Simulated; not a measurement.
# Photoemission of a ZnO sheet with a substitutional Cu in every 8 sites, part 4 of 4

What would XPS and angle-resolved spectra of a ZnO sheet with a substitutional Cu in every 8 sites look like?

DFT, PBE, plane-wave PAW, default files, scalar-relativistic.

So far, work function, upper face (eV): step 3 (relaxation) 3.2; step 4 (bands, DOS and potential) 3.18.

In doubt: the core-hole state may not be the lowest (step 5), which bears on core levels.

### Step 5. Core levels by total-energy differences

XPS shifts tell sites apart. Each chosen atom gets a core hole in a self-consistent pass of its own.

The input, input.yaml:

```yaml
crystal:
  lattice:
    - [6.58, 0.0, 0.0]
    - [-3.29, 5.6984471569, 0.0]
    - [0.0, 0.0, 14.6247117305]
  atoms:
    - { symbol: Cu_h, position: [0.8343612355, 0.1689578944, 0.5752680378], spin: 0.6 }
    - { symbol: O, position: [0.3347347117, 0.6694838909, 0.4642346563] }
    - { symbol: Zn_h, position: [0.1685763856, 0.8358867765, 0.467196846] }
    - { symbol: Zn, position: [0.6618136799, 0.3430212397, 0.4850188165], spin: 0.3 }
    - { symbol: O_h, position: [0.8360255929, 0.6696868315, 0.463079694] }
    - { symbol: O, position: [0.3346250443, 0.1683861615, 0.4640244352] }
    - { symbol: Zn, position: [0.6618679934, 0.822110686, 0.4852273174], spin: 0.3 }
    - { symbol: Zn_h, position: [0.1818837207, 0.3424799976, 0.4856358868], spin: 0.3 }
magnetization:
  spin_polarized: true
kpoints:
  mp_grid: { grid: [12, 12, 1] }
scf:
  occupations: { method: fermi_dirac, width: 0.03 }
  n_extra_bands: 8
hamiltonian:
  xc: pbe
  pseudopotentials: { kind: paw }
output:
  forces: true
  write_potential: true
  volumetric_format: []
  core_levels:
    shells: { Zn_h: "2p", Cu_h: "2p", O_h: "1s" }
    counted_from: fermi_level
efield:
  axis: 3
  dipole_correction: true
```

Launch:

```
dft run input.yaml --threads 4 --pin off --max-ram 14336MiB --backend cpu --events-out ev --progress --plain --runs-dir out
```

Numbers of over 12 decimals in the logs are rounded to 6 here.

What it wrote:

```text
[...]
Crystal: 8 atoms, lattice volume = 548.365 Å³
Basis set: ecut = 420 eV, 10537 PW (Γ), exchange–correlation on 90×90×200 points (8 copies of the dense FFT grid, shifted against one another)
Bands: 51, of which v1, the nominal top of the filled ones, is band 43 counted from 1 (42 counted from 0)
Symmetry: 1 space group operations
k-points: 74 of 144 (time reversal used)
[...]
Starting moments: Σ|m| = 1.5 μB on 4 of 8 sites
[...]
SCF iter   1: F=—  HF=-21607.905067 eV  |F-HF|=—  |Δ(HF+E_count)|=         —  Δρ=4.32e-2 (↑4.32e-2 ↓3.48e-2)  dr2=3.49e1  dr2_m=7.81e-1  M=0.369 μB ∫|m|=0.409 μB  β_m=0.30  ethr=3.10e-3  p=0.000 e·Å  D=1.12e-6 V/Å  ΔV_dip=-0.00 eV  dr2_dipole=4.81e-1  V_vac-E_F(+/−)=4.37/4.37 eV  ⟨swp⟩=10.4  Hψ=35511  notcnv=0
[...]
SCF iter  22: F=-21600.412327 eV  HF=-21600.412327 eV  |F-HF|=1.64e-10  |Δ(HF+E_count)|=   1.35e-9  Δρ=2.33e-7 (↑2.33e-7 ↓1.32e-7)  dr2=4.38e-10  dr2_m=7.59e-11  M=0.000 μB ∫|m|=0.000 μB  ethr=2.73e-12  p=0.130 e·Å  D=4.30e-2 V/Å  ΔV_dip=-0.63 eV  dr2_dipole=7.92e-11  V_vac-E_F(+/−)=3.18/3.81 eV  ⟨swp⟩=6.0  Hψ=43652  notcnv=0
SCF 1 converged in 22 iterations: F = -21600.412327 eV  dr2 = 4.38e-10
[...]
── core hole 1/4: 2p of Cu_h 0 ──
── 2p of Cu_h 0: 936.767 eV over the cell without the hole, in 15 iterations ──
── core hole 2/4: 2p of Zn_h 2 ──
── 2p of Zn_h 2: 1025.417 eV over the cell without the hole, in 12 iterations ──
── core hole 3/4: 1s of O_h 4 ──
── 1s of O_h 4: 529.107 eV over the cell without the hole, in 12 iterations ──
── core hole 4/4: 2p of Zn_h 7 ──
── 2p of Zn_h 7: 1025.285 eV over the cell without the hole, in 11 iterations ──
SCF converged after 22 iterations
Magnetization: 0.0001 μB (42.5001 up, 42.4999 down)
Absolute magnetization: 0.0001 μB (∫|ρ↑−ρ↓|, with the PAW one-centre terms)
[...]
Per-site moments (μB) at R_I (Å): [(8.394593039271475e-6, 0.979638), (3.872926663206237e-6, 0.779887), (3.15631166432469e-7, 0.781811), (2.273918957835995e-6, 0.779745), (3.9726060341539164e-6, 0.779745), (3.883003874575477e-6, 0.779784), (2.267826605689052e-6, 0.779764), (2.2534030970663633e-6, 0.779784)]
Free energy (F): -21600.412327 eV
[...]
Internal energy: -21600.398761 eV  (E = F + TS)
E sigma→0 (E₀):  -21600.405544 eV
Entropy (-TS):   -0.013566 eV (-1.696 meV/atom)
Fermi energy:    -0.985501 eV
Dipole field:    D = 0.042976 V/Å  (p = 0.130238 e·Å, saw-weighted, corrected)
Work function:   Φ+ = 3.1837 eV   Φ− = 3.8122 eV
[...]
--- Forces (eV/Å), atoms counted from 1 ---
  atom   1  Cu_h    -0.00085618     0.00071541    -0.00590343
  atom   2  O       -0.01023191     0.00317184     0.01427446
  atom   3  Zn_h     0.00062464    -0.00354577    -0.02069597
  atom   4  Zn      -0.00376795    -0.00277703    -0.00464833
  atom   5  O_h      0.01244558     0.00615624     0.01568508
  atom   6  O        0.00461812    -0.00608301     0.01400634
  atom   7  Zn      -0.00141049    -0.00098853    -0.00607341
  atom   8  Zn_h    -0.00142168     0.00335101    -0.00663910
  max |Σ_I F_I| component: 5.64e-6 eV/Å
--- Band table (eV; the first three rows and the last of 148) ---
  k-point 0 ↑: bands = [... 39 lower, -3.6534, -3.3910, -3.3906, -0.5742, 0.2645, 0.2778, 0.4977, 2.0205, ... 4 higher]
  k-point 1 ↑: bands = [... 39 lower, -3.6564, -3.4068, -3.4043, -0.5838, 0.0621, 0.2499, 0.7420, 2.0463, ... 4 higher]
  k-point 2 ↑: bands = [... 39 lower, -3.6664, -3.4387, -3.4341, -0.6444, -0.1454, 0.1874, 1.0895, 2.1226, ... 4 higher]
  k-point 73 ↓: bands = [... 39 lower, -3.7351, -3.5299, -3.2298, -1.2461, -0.1534, -0.0318, 1.8668, 2.1277, ... 4 higher]
--- Core levels from the Fermi level (as output.core_levels.counted_from types it; a hole's nearest image at 6.6 Å) ---
  atom         alike  shell      binding/eV   shift/eV difference/eV images/eV   SCF
  Cu_h 0           1     2p         936.767     +0.000       936.767         –    15
  Zn_h 2           1     2p        1025.417     +0.000      1025.417         –    12
  O_h 4            1     1s         529.107     +0.000       529.107         –    12
  Zn_h 7           1     2p        1025.285     -0.132      1025.285         –    11
  the dataset of Cu_h with a 2p hole: scattering error 0.002 eV; free atom: scalar-relativistic, large and small components
  the two lines of Cu_h's 2p: 2p1/2 +13.371 eV and 2p3/2 -6.686 eV off its levels, 1 : 2 in strength
  the dataset of Zn_h with a 2p hole: scattering error 0.008 eV; free atom: scalar-relativistic, large and small components
  the two lines of Zn_h's 2p: 2p1/2 +15.578 eV and 2p3/2 -7.789 eV off its levels, 1 : 2 in strength
  the dataset of O_h with a 1s hole: scattering error 0.001 eV (0.001 eV in the local channel); free atom: scalar-relativistic, large and small components
  Cu_h 0 2p: seeded_moment_not_kept, stability_check_not_made
  Zn_h 2 2p: seeded_moment_not_kept, stability_check_not_made
  O_h 4 1s: seeded_moment_not_kept, stability_check_not_made
  Zn_h 7 2p: seeded_moment_not_kept, stability_check_not_made
```

Run time: 19 min. Hardware: 4 threads of Arm Neoverse V1, shared host; peak memory 3 GiB; 76 min of CPU time.

Levels are total-energy differences with one electron taken from the core. The electron goes to the Fermi level, so the difference is a binding energy from E_F. The hole's nearest image is 6.6 Å away.

```csv
atom,region,shell,level (eV),shift (eV),j lines (eV),doubts
Cu1,centre,2p,936.77,-,950.14 / 930.08,"seeded moment not kept, stability check not made"
Zn3,far,2p,1025.42,+0.13,1041.00 / 1017.63,"seeded moment not kept, stability check not made"
O5,next shell,1s,529.11,-,-,"seeded moment not kept, stability check not made"
Zn8,next shell,2p,1025.29,+0.00,1040.86 / 1017.50,"seeded moment not kept, stability check not made"
```

Levels of p, d and f shells are means over their two j lines, weighted by degeneracy; the splitting comes from the atom's own solve. Shifts count from the last listed atom of each element.

The Zn 2p3/2 lines of the listed atoms alone (other atoms of the cell aren't counted), as Gaussians 0.3 eV wide, no depth weighting. Intensity against Zn 2p3/2 level; read off at these points:

Zn 2p3/2 level (eV), intensity (%) and a bar:
```
  1016.90          0 
  1017.00          0 
  1017.10          0 
  1017.20          4 #
  1017.30         20 ######
  1017.40         55 ################
  1017.50         92 ############################
  1017.57        100 ##############################
  1017.60         97 #############################
  1017.70         65 ###################
  1017.80         26 ########
  1017.90          6 ##
  1018.00          1 
  1018.10          0 
  1018.20          0
```

The starting moments have collapsed: the run ends non-magnetic.

### Step 6. Constant-energy maps

Analysers record intensity over the zone at fixed energy, so the same weights are taken on a square grid of wave vectors.

The input, input.yaml:

```yaml
crystal:
  lattice:
    - [6.58, 0.0, 0.0]
    - [-3.29, 5.6984471569, 0.0]
    - [0.0, 0.0, 14.6247117305]
  atoms:
    - { symbol: Cu, position: [0.8343612355, 0.1689578944, 0.5752680378], spin: 0.6 }
    - { symbol: O, position: [0.3347347117, 0.6694838909, 0.4642346563] }
    - { symbol: Zn, position: [0.1685763856, 0.8358867765, 0.467196846] }
    - { symbol: Zn, position: [0.6618136799, 0.3430212397, 0.4850188165], spin: 0.3 }
    - { symbol: O, position: [0.8360255929, 0.6696868315, 0.463079694] }
    - { symbol: O, position: [0.3346250443, 0.1683861615, 0.4640244352] }
    - { symbol: Zn, position: [0.6618679934, 0.822110686, 0.4852273174], spin: 0.3 }
    - { symbol: Zn, position: [0.1818837207, 0.3424799976, 0.4856358868], spin: 0.3 }
magnetization:
  spin_polarized: true
kpoints:
  mp_grid: { grid: [12, 12, 1] }
scf:
  occupations: { method: fermi_dirac, width: 0.03 }
  n_extra_bands: 12
hamiltonian:
  xc: pbe
  pseudopotentials: { kind: paw }
output:
  forces: true
  write_potential: true
  volumetric_format: []
  eigenstates:
    kpoints:
      - [-0.4315764, 0.4760066, 0.0]
      - [-0.2526294, 0.3865332, 0.0]
      - [-0.0736824, 0.2970596, 0.0]
      - [0.1052648, 0.207586, 0.0]
      - [0.2842118, 0.1181126, 0.0]
      - [0.4631588, 0.028639, 0.0]
      # [... 137 more points ...]
      - [-0.178947, 0.0894736, 0.0]
      - [0.0, 0.0, 0.0]
    e_range: [-3.0, 1.5]
    unfold: { supercell_matrix: [[2, 0, 0], [0, 2, 0], [0, 0, 1]] }
efield:
  axis: 3
  dipole_correction: true
```

What it wrote:

```text
[...]
Crystal: 8 atoms, lattice volume = 548.365 Å³
Basis set: ecut = 420 eV, 10537 PW (Γ), exchange–correlation on 90×90×200 points (8 copies of the dense FFT grid, shifted against one another)
Bands: 55, of which v1, the nominal top of the filled ones, is band 43 counted from 1 (42 counted from 0)
Symmetry: 1 space group operations
k-points: 74 of 144 (time reversal used)
[...]
Starting moments: Σ|m| = 1.5 μB on 4 of 8 sites
[...]
SCF iter   1: F=—  HF=-21607.902678 eV  |F-HF|=—  |Δ(HF+E_count)|=         —  Δρ=4.32e-2 (↑4.32e-2 ↓3.47e-2)  dr2=3.49e1  dr2_m=7.88e-1  M=0.367 μB ∫|m|=0.408 μB  β_m=0.30  ethr=3.10e-3  p=0.000 e·Å  D=1.12e-6 V/Å  ΔV_dip=-0.00 eV  dr2_dipole=4.79e-1  V_vac-E_F(+/−)=4.37/4.37 eV  ⟨swp⟩=8.4  Hψ=38463  notcnv=0  defer=53
[...]
SCF iter  21: F=-21600.412327 eV  HF=-21600.412327 eV  |F-HF|=3.53e-10  |Δ(HF+E_count)|=   4.41e-9  Δρ=2.19e-7 (↑2.19e-7 ↓1.39e-7)  dr2=5.06e-10  dr2_m=5.81e-11  M=0.000 μB ∫|m|=0.000 μB  ethr=3.06e-12  p=0.130 e·Å  D=4.30e-2 V/Å  ΔV_dip=-0.63 eV  dr2_dipole=9.51e-11  V_vac-E_F(+/−)=3.18/3.81 eV  ⟨swp⟩=8.0  Hψ=47244  notcnv=0
SCF 1 converged in 21 iterations: F = -21600.412327 eV  dr2 = 5.06e-10
[...]
SCF converged after 21 iterations
Magnetization: 0.0001 μB (42.5000 up, 42.5000 down)
Absolute magnetization: 0.0001 μB (∫|ρ↑−ρ↓|, with the PAW one-centre terms)
[...]
Per-site moments (μB) at R_I (Å): [(6.664738763455424e-6, 0.979638), (3.2061576745158036e-6, 0.779887), (2.742435460860948e-7, 0.781811), (1.8669512612710099e-6, 0.779745), (3.2883557815619523e-6, 0.779745), (3.2146305051785182e-6, 0.779784), (1.8619444328923782e-6, 0.779764), (1.8500143921732978e-6, 0.779784)]
Free energy (F): -21600.412327 eV
[...]
Internal energy: -21600.398761 eV  (E = F + TS)
E sigma→0 (E₀):  -21600.405544 eV
Entropy (-TS):   -0.013566 eV (-1.696 meV/atom)
Fermi energy:    -0.985506 eV
Dipole field:    D = 0.042976 V/Å  (p = 0.130236 e·Å, saw-weighted, corrected)
Work function:   Φ+ = 3.1837 eV   Φ− = 3.8122 eV
[...]
--- Forces (eV/Å), atoms counted from 1 ---
  atom   1  Cu    -0.00085618     0.00071537    -0.00590363
  atom   2  O     -0.01023114     0.00317132     0.01427651
  atom   3  Zn     0.00062465    -0.00354570    -0.02069693
  atom   4  Zn    -0.00376808    -0.00277696    -0.00464862
  atom   5  O      0.01244490     0.00615577     0.01568707
  atom   6  O      0.00461812    -0.00608255     0.01400846
  atom   7  Zn    -0.00141049    -0.00098867    -0.00607398
  atom   8  Zn    -0.00142156     0.00335107    -0.00663937
  max |Σ_I F_I| component: 9.52e-6 eV/Å
--- Band table (eV; the first three rows and the last of 148) ---
  k-point 0 ↑: bands = [... 39 lower, -3.6534, -3.3910, -3.3906, -0.5742, 0.2645, 0.2778, 0.4977, 2.0205, ... 8 higher]
  k-point 1 ↑: bands = [... 39 lower, -3.6564, -3.4068, -3.4043, -0.5838, 0.0621, 0.2499, 0.7420, 2.0463, ... 8 higher]
  k-point 2 ↑: bands = [... 39 lower, -3.6664, -3.4387, -3.4341, -0.6444, -0.1454, 0.1874, 1.0895, 2.1226, ... 8 higher]
  k-point 73 ↓: bands = [... 39 lower, -3.7351, -3.5299, -3.2298, -1.2461, -0.1534, -0.0318, 1.8668, 2.1277, ... 8 higher]
```

It took 9.9 min on 4 threads; peak memory 4 GiB.

A(k, E = +0.00 eV), total over kx and ky. Zero: Fermi level; centre [0, 0, 0]; axes [1, 0, 0], [0, 1, 0].

Ten even steps from '0' (0.04 eV⁻¹) to '9' (4.69 eV⁻¹):
```
09002000000020090
26003020002030062
45002110001120054
09002000000020090
10000014141000001
60000641014700006
00007015651070000
02135030003053120
33002810001820033
02135030003053120
00007015651070000
60000741014600006
10000014141000001
09002000000020090
45002110001120054
26003020002030062
09002000000020090
```
Columns: kx (Å⁻¹) from -1.37 to 1.37; rows upwards: ky (Å⁻¹) from -1.37 to 1.37.

A(k, E = -0.50 eV), total over kx and ky. Zero: Fermi level; centre [0, 0, 0]; axes [1, 0, 0], [0, 1, 0].

Ten even steps from '0' (0.019 eV⁻¹) to '9' (0.190 eV⁻¹):
```
92000311111300029
32210100000101223
32210100000101223
92000310001300029
41000213531200014
10000224942200001
20002942224920002
10013731113631002
00321211111212300
20013631113731001
20002942224920002
10000224942200001
41000213531200014
92000310001300029
32210100000101223
32210100000101223
92000311111300029
```
Columns: kx (Å⁻¹) from -1.37 to 1.37; rows upwards: ky (Å⁻¹) from -1.37 to 1.37.

Levels are drawn here with a half width of 0.05 eV, so heights of A(k,E) don't compare between steps with other widths.

In the map at +0.00 eV the intensity peaks 1.47 Å⁻¹ from the map's centre (the map runs past the first zone), and 26 % of the points pass 30 % of that peak; the grid step of 0.17 Å⁻¹ is coarse against sharp contours.

### Step 7. What came out

| Property | Result |
| --- | --- |
| work function | 3.18 eV (other face 3.81 eV) |
| Cu 3d centre of the filled part above −10 eV, from the plotted curve, centre | -2.98 eV |
| Zn 3d centre of the filled part above −10 eV, from the plotted curve, centre | -6.88 eV |
| Zn core shifts among the listed atoms, from the last listed one | +0.00 to +0.13 eV |

What this shows: The Fermi level of a ZnO sheet with a substitutional Cu in every 8 sites lies 3.18 eV (other face 3.81 eV) below the vacuum. Core shifts: Zn +0.00 to +0.13 eV. At 21.2 eV the valence spectrum has its highest listed peaks within 10.8 eV at 3.0 eV (O 2p) and 7.2 eV (Zn 3d). At 1486.7 eV the valence spectrum has its highest listed peaks within 13 eV at 2.9 eV (Cu 3d) and 7.0 eV (Zn 3d). The shell named is the one with most of the intensity, cross sections included, not always the one with most states there. In the main run, from 1486.7 eV towards hard X-rays the Zn 4s share grows by 25 points, as its cross section falls more slowly with photon energy than those of the shells it gains on. Semilocal functionals put filled localised shells such as Zn 3d too near the top of the filled states. Small or evenly spaced maxima in the DOS and spectra can be ripples of the k-mesh. At this density the changes form an ordered array, so the bands, the Fermi level and the work function aren't those of a dilute defect.

[Logs are printed without paths, hosts, clocks, repeated set-up lines and the standing remarks that a program may print on its own settings, such as how far it seeks lower states.]

[Hosts, paths, dates, database ids (printed as entryN), source tags and the programs' standing remarks are cut or masked in the printed files.]

[Maps of the electrostatic potential energy from the program leave out the sawtooth potential of an applied field or a dipole correction, so their vacuum need not be flat; work functions include it.]
